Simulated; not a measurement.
# From PBEsol to G0W0: Si5BPC5 (zincblende [110] superlattice), part 2 of 3

How far does one-shot GW move the PBEsol gap of Si5BPC5 (zincblende [110] superlattice)?

PBEsol, then G0W0 on it, plane waves, PAW. Known limits of the many-body steps: finite bands, screening cutoff and k mesh; no spin-orbit coupling in G0W0.

So far: Set-up; Relaxing the structure.

### Step 3. Bands along the symmetry lines

Level of this step: DFT, PBEsol, plane waves, PAW; PAW set soft_1.

Levels along a band path and on the mesh show where this functional puts the band edges.

input.yaml reads:

```yaml
crystal:
  lattice:
    - [3.1040577841, 0.0, 0.0]
    - [0.0, 4.4176228457, 1.0201e-06]
    - [0.0, 2.1064e-06, 9.314878733]
  atoms:
    - { symbol: B, position: [0.0, -0.0630640916, 0.0879521971] }
    - { symbol: P, position: [0.5, 0.1993212599, 0.0879523913] }
    - { symbol: Si, position: [0.5, 0.5206301293, 0.2680755177] }
    - { symbol: C, position: [0.0, 0.7590498563, 0.2506720883] }
    - { symbol: Si, position: [0.0, 0.0104186421, 0.4199577957] }
    - { symbol: C, position: [0.5, 0.258045131, 0.425786261] }
    - { symbol: Si, position: [0.5, 0.5090538712, 0.5879529891] }
    - { symbol: C, position: [0.0, 0.7584025738, 0.5879516152] }
    - { symbol: Si, position: [0.0, 0.0104173392, 0.7559473757] }
    - { symbol: C, position: [0.5, 0.2580448968, 0.750119737] }
    - { symbol: Si, position: [0.5, 0.5206316804, 0.9078289643] }
    - { symbol: C, position: [0.0, 0.7590487117, 0.9252326099] }
kpoints:
  mp_grid: { grid: [8, 6, 4] }
  band_path:
    path:
      - [0.0, 0.0, 0.0]
      - [-0.5, 0.0, 0.0]
      - [-0.5, 0.0, 0.5]
      - [0.0, 0.0, 0.5]
      - [0.0, 0.0, 0.0]
      - [0.0, -0.5, 0.5]
      - [-0.5, -0.5, 0.5]
      - [-0.5, 0.0, 0.0]
      - [-0.5, -0.5, 0.0]
      - [0.0, -0.5, 0.0]
      - [0.0, 0.0, 0.0]
    npoints: 10
hamiltonian:
  xc: pbesol
  pseudopotentials: { kind: paw, paw: { folder: soft_1 }, xc_functional: pbe }
scf:
  occupations: { method: fermi_dirac, width: 0.02 }
  n_extra_bands: 8
output:
  eigenvalues: true
  forces: true
  stress: true
  write_density: true
  write_potential: true
  elf: true
  volumetric_format: npy
```

Launch:

```bash
$ dft run input.yaml --threads 4 --pin off --max-ram 17510MiB --backend cpu --events-out ev --progress --plain --runs-dir out
```

Numbers of over 12 decimals in the logs are rounded to 6 here.

The program printed:

```text
Warning: the atoms were moved onto the symmetric positions of the space group found under crystal.symmetry.tolerance 1.0e-5 (fractional; no operation is sought that the atoms, as they stand in a round, miss by more than twice it, and no atom is moved by as much as it), and the run uses the moved positions. Before a round's move an operation carried an atom to 1.58e-5 Å from where it should land, the largest such dist [...]
[...]
Crystal: 12 atoms, lattice volume = 127.731 Å³
Basis set: ecut = 420 eV, 2479 PW (Γ), exchange–correlation on 48×60×128 points (8 copies of the dense FFT grid, shifted against one another)
Bands: 32, of which v1, the nominal top of the filled ones, is band 24 counted from 1 (23 counted from 0)
Symmetry: 4 space group operations
[...]
k-points: 60 of 192 (time reversal used)
[...]
SCF iter   1: F=—  HF=-5242.969599 eV  |F-HF|=—  |Δ(HF+E_count)|=         —  Δρ=1.19e-1  dr2=2.24e1  ethr=3.10e-3  ⟨swp⟩=9.0  Hψ=11218  notcnv=0
[...]
SCF iter   8: F=-5235.938447 eV  HF=-5235.938447 eV  |F-HF|=2.12e-9  |Δ(HF+E_count)|=   2.42e-8  Δρ=4.24e-6  dr2=1.80e-8  ethr=2.08e-10  ⟨swp⟩=20.5  Hψ=18483  notcnv=0
SCF 1 converged in 8 iterations: F = -5235.938447 eV  dr2 = 1.80e-8
[...]
NSCF: frozen V_eff on 101 k-points
SCF converged after 8 iterations
Free energy (F): -5235.938447 eV
[...]
Internal energy: -5235.938441 eV  (E = F + TS)
E sigma→0 (E₀):  -5235.938444 eV
Entropy (-TS):   -0.000007 eV (-0.001 meV/atom)
Fermi energy:    10.105173 eV
[...]
--- Forces (eV/Å), atoms counted from 1 ---
  atom   1  B      0.00000000    -0.00741524    -0.00000000
  atom   2  P      0.00000000     0.00572493     0.00000000
  atom   3  Si     0.00000000     0.00208598    -0.00338141
  atom   4  C      0.00000000     0.00218620     0.00050752
  atom   5  Si     0.00000000    -0.00258196    -0.00227630
  atom   6  C     -0.00000000    -0.00545373    -0.00083949
  atom   7  Si     0.00000000     0.00615235     0.00000000
  atom   8  C      0.00000000     0.00308520     0.00000000
  atom   9  Si    -0.00000000    -0.00258196     0.00227630
  atom  10  C     -0.00000000    -0.00545373     0.00083949
  atom  11  Si     0.00000000     0.00208598     0.00338141
  atom  12  C      0.00000000     0.00218620    -0.00050752
  max |Σ_I F_I| component: 2.02e-5 eV/Å
--- Stress (GPa, compression-positive) ---
       -0.066868      -0.000000       0.000000
        0.000000       0.135941       0.000000
        0.000000       0.000000      -0.135317
  P = ⅓ Tr σ = -0.0221 GPa (-0.221 kbar)
--- Band table (eV; the first three rows and the last of 60) ---
  k-point 0: bands = [... 20 lower, 8.8453, 9.4155, 9.5206, 9.9398, 10.5107, 12.6821, 12.7509, 13.1202, ... 4 higher]
  k-point 1: bands = [... 20 lower, 8.9338, 8.9461, 9.3415, 9.9522, 10.8884, 12.1672, 13.2141, 13.6930, ... 4 higher]
  k-point 2: bands = [... 20 lower, 8.3088, 8.9770, 9.0485, 9.9640, 11.3540, 11.7362, 13.9191, 14.5559, ... 4 higher]
  k-point 59: bands = [... 20 lower, 7.3675, 7.5723, 7.6580, 8.0844, 13.6478, 13.8848, 14.0722, 14.2055, ... 4 higher]
```

Wall time 15 s (4 threads of Arm Neoverse V1, shared host); peak memory 0.59 GiB; 60 s of CPU time.

Reading the cycles: dr2 is the Hartree energy of the density residual (eV), the measure of convergence; HF is the Harris–Foulkes estimate of the energy, which meets the free energy F at convergence.

Numbers from this step:

| Property | Result |
| --- | --- |
| pressure | -0.02208 GPa |
| filled bands | 24 |
| gap | 0.2647 eV |
| valence top at | B |
| conduction bottom at | D |
| least direct gap | 0.5709 eV |

Over mesh and path the gap is 0.265 eV, from k = (0.000, 0.000, 0.500) to k = (-0.500, 0.000, 0.500). The least direct gap found is 0.571 eV, at k = Γ. The program's warnings for this run: structure snapped to symmetry.

The electronic bands at the labelled points (eV, zero at the top of the highest nominally filled band):

| point | band 21 | band 22 | band 23 | band 24 | band 25 | band 26 | band 27 | band 28 |
| --- | --- | --- | --- | --- | --- | --- | --- | --- |
| Γ | -1.12 | -0.55 | -0.44 | -0.02 | 0.55 | 2.72 | 2.79 | 3.16 |
| halfway | -2.98 | -2.80 | -2.01 | -0.72 | 2.08 | 2.31 | 2.37 | 3.88 |
| Z | -3.88 | -3.80 | -2.28 | -1.48 | 1.28 | 1.42 | 1.60 | 2.09 |
| halfway | -3.75 | -3.60 | -2.64 | -1.92 | 0.59 | 0.98 | 2.49 | 2.52 |
| D | -3.48 | -3.30 | -2.95 | -2.72 | 0.26 | 0.73 | 2.40 | 2.68 |
| halfway | -2.65 | -2.20 | -1.93 | -1.85 | 2.49 | 2.95 | 3.26 | 3.28 |
| B | -1.66 | -0.99 | -0.92 | 0.00 | 1.39 | 1.77 | 3.96 | 4.59 |
| halfway | -1.03 | -1.02 | -0.62 | -0.01 | 0.92 | 2.20 | 3.25 | 3.73 |
| Γ | -1.12 | -0.55 | -0.44 | -0.02 | 0.55 | 2.72 | 2.79 | 3.16 |
| halfway | -1.58 | -1.22 | -0.92 | -0.51 | 1.53 | 2.72 | 3.68 | 4.16 |
| A | -1.93 | -1.69 | -1.50 | -0.93 | 3.18 | 3.66 | 3.80 | 3.93 |
| halfway | -2.22 | -1.67 | -1.57 | -1.45 | 3.75 | 4.40 | 4.42 | 4.44 |
| E | -2.60 | -2.39 | -2.31 | -1.88 | 3.68 | 3.92 | 4.11 | 4.24 |
| halfway | -3.04 | -2.92 | -2.42 | -1.82 | 1.87 | 2.13 | 2.63 | 2.79 |
| Z | -3.88 | -3.80 | -2.28 | -1.48 | 1.28 | 1.42 | 1.60 | 2.09 |
| halfway | -3.26 | -2.83 | -2.23 | -1.39 | 1.75 | 1.99 | 2.40 | 2.62 |
| C2 | -2.18 | -1.91 | -1.53 | -1.34 | 3.47 | 3.58 | 4.14 | 4.38 |
| halfway | -2.27 | -2.08 | -1.91 | -1.61 | 3.54 | 3.68 | 4.04 | 4.36 |
| Y2 | -2.21 | -1.80 | -1.54 | -0.94 | 2.47 | 3.04 | 4.17 | 4.21 |
| halfway | -1.61 | -1.36 | -1.16 | -0.50 | 1.18 | 3.20 | 3.25 | 3.70 |
| Γ | -1.12 | -0.55 | -0.44 | -0.02 | 0.55 | 2.72 | 2.79 | 3.16 |

Electrostatic potential energy in the cb plane at fractional x = 0.000, with atoms of B and C and Si within 0.2 Å of it. With pseudopotentials it is smooth inside the atoms' cores, unlike the true potential.

Values in eV, 7 rows by 16 columns, each cell a mean:
```
 -9 -31 -14  -2  -7  -5 -20 -19  -3  -9  -2 -17 -20  -8  -6  -4
  3  -1   3 -29 -39  -2   4   5 -11 -42 -18   6   4   2 -36 -35
 11  12  11  -3 -10   8  12  12   5 -12   2  12  12  10  -8  -7
 13  13  13  12  11  12  13  13  12  10  11  13  13  12  11  11
 13  12  13  12  12  11  11  11  11  11  11  11  11  11  12  12
 11  10  11  12  11   5  -9  -6   7  11   8  -4 -10   3  11  13
  1 -18  -2  11  10  -9 -14 -18  -2  10   2 -20 -11 -14   9  12
```
Columns run along c (9.3 Å; values clipped at the 3rd and 97th percentile), rows up along b (4.4 Å). Atoms in or near the plane, at fractional coordinates: B at (0.09, 0.94), C at (0.25, 0.76), Si at (0.42, 0.01), C at (0.59, 0.76), Si at (0.76, 0.01), C at (0.93, 0.76).

ELF in the cb plane at fractional x = 0.000, with atoms of B and C and Si within 0.2 Å of it. It is the smooth field of the valence electrons, not physical close to the nuclei.

Ten even steps from '_' (0.01) to '@' (0.91), each cell a mean:
```
##::__::##%%%%@@@@%%==--##@@@@%%@@@@##----%%@@@@%%%%
@@**::**@@@@++##@@@@**==%%@@%%++%%@@@@++++@@@@##++%%
@@##++##@@**__::####++==##%%++__==%%%%====####--__++
##++--==##**--==**++::..==##++--++##++::::==**++--**
==..__..==**####**--____::++######++::____::**######
::______..==****==..______::++**++--______..--****++
__________..::::..__________::--::__________..::--..
____________________....______________....__________
__..::....________..::--::..______..::----::________
..--====::______..--------::..____::--------..______
::==++++--....::--::::::::::::::::--::::::::--::....
==::..::======**##==--==--**********------==##**====
```
Columns run along c (9.3 Å), rows up along b (4.4 Å). Atoms in or near the plane, at fractional coordinates: B at (0.09, 0.94), C at (0.25, 0.76), Si at (0.42, 0.01), C at (0.59, 0.76), Si at (0.76, 0.01), C at (0.93, 0.76).

(Continued in part 3 of 3.)

[Paths, hosts, dates, memory and timing lines, banners, echoed tables and standing remarks are left out of the program output.]

[Logs are printed without paths, hosts, clocks, repeated set-up lines and the standing remarks that a program may print on its own settings, such as how far it seeks lower states.]

[Runs of the session that timed out or met a known fault of the program may be left out.]

[Cells called generated may have been cut or substituted from an entry of the Crystallography Open Database or the Materials Project.]

[Hosts, paths, dates, database ids (printed as entryN), source tags and the programs' standing remarks are cut or masked in the printed files.]

[Where an RPA ε∞ is given, it is that of the G0W0 mesh and is not shown converged in it. Names of k-points follow the symmetry that the program found, which can be lower than the space group named. Band edges on a path are those of the sampled points; other points can move an edge, and change direct to indirect where valleys lie close.]

[Hybrid gaps are those of their k-mesh and are not shown converged in it.]
